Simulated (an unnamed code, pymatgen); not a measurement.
# An unknown phase: cell and symmetry from its lines

The list is the powder pattern of one crystalline phase, taken with neutrons of λ = 1.494 Å. It contains Bi and Mo.

The pattern is calculated, not measured: kinematic powder neutron diffraction, constant wavelength, bound coherent scattering lengths of natural elements, Lorentz factor 1/(sin² θ cos θ), nuclear scattering alone (pymatgen; no thermal factor). Listed are lines of intensity 1 or more between 10° and 90°.

| 2θ (°) | I |
| --- | --- |
| 19.126 | 1.1 |
| 31.468 | 31.0 |
| 35.351 | 100.0 |
| 38.812 | 21.1 |
| 50.792 | 26.4 |
| 50.923 | 13.2 |
| 58.567 | 42.1 |
| 61.099 | 19.7 |
| 65.686 | 8.9 |
| 65.822 | 17.7 |
| 68.035 | 33.9 |
| 74.781 | 30.0 |
| 78.992 | 14.1 |
| 83.291 | 6.7 |
| 85.417 | 26.0 |
| 85.620 | 25.9 |
| 87.587 | 12.7 |

Find the lattice, the cell and the symmetry.

The lines index on orthorhombic axes, where 1/d² = h²/a² + k²/b² + l²/c². Least squares over the listed lines gives 1/a² = 0.082802, 1/b² = 0.032944 and 1/c² = 0.049460 Å⁻².

| 2θ (°) | 1/d² obs | hkl | 1/d² calc |
| --- | --- | --- | --- |
| 19.126 | 0.04946 | 001 | 0.04946 |
| 31.468 | 0.13178 | 020 | 0.13178 |
| 35.351 | 0.16521 | 111 | 0.16521 |
| 38.812 | 0.19784 | 002 | 0.19784 |
| 50.792 | 0.32962 | 022 | 0.32962 |
| 50.923 | 0.33121 | 200 | 0.33121 |
| 58.567 | 0.42876 | 131 | 0.42876 |
| 61.099 | 0.46299 | 220 | 0.46298 |
| 65.686 | 0.52711 | 040 | 0.52711 |
| 65.822 | 0.52905 | 202 | 0.52905 |
| 68.035 | 0.56089 | 113 | 0.56089 |
| 74.781 | 0.66082 | 222 | 0.66082 |
| 78.992 | 0.72495 | 042 | 0.72495 |
| 83.291 | 0.79136 | 004 | 0.79136 |
| 85.417 | 0.82445 | 133 | 0.82444 |
| 85.620 | 0.82761 | 311 | 0.82762 |
| 87.587 | 0.85832 | 240 | 0.85832 |

Cell: a = 3.4752 Å, b = 5.5095 Å, c = 4.4965 Å; volume 86.1 Å³. The axes may be named in another order, which changes the symbols below.

All indices obey h+k=2n, so the lattice is C-centred (C). The space group sets no further condition on zones or rows. Absences alone leave C222, Cmm2, C2mm, Cm2m and Cmmm; intensities must choose among them. The listed lines don't settle it: they also obey conditions that the true group lacks (for one, hk0: k=2n), since the lines that break them are weak, overlapped or out of range. Groups such as C2me, Cm2e and Cmme, each with conditions of its own, can't be excluded from this list.

The lines alone don't give the cell's content. In the model, 2 formula units of BiMo fill the cell, 21.5 Å³ a site, density 11.76 g/cm³.

Structure used (BiMo, Cmmm (no. 65)):

```csv
site,atom,x,y,z
2c,Bi,1/2,0,1/2
2a,Mo,0,0,0
```

A made-up structure: cell and coordinates come from a PBE relaxation of a made-up starting structure.

Run times and hardware (BiMo), all on 4 threads of Arm Neoverse N1, shared host:

| program | run | level | atoms | k-mesh | cutoff | wall time |
| --- | --- | --- | --- | --- | --- | --- |
| pymatgen | neutron powder pattern | – | – | – | – | 1.8 s |
| unnamed code | cell relaxation | PBE | 2 | 9×9×5 | 420 eV | 15 s |

[Logs are printed without paths, hosts, clocks, repeated set-up lines and the standing remarks that a program may print on its own settings, such as how far it seeks lower states.]

[A formula made up here can match a known compound.]
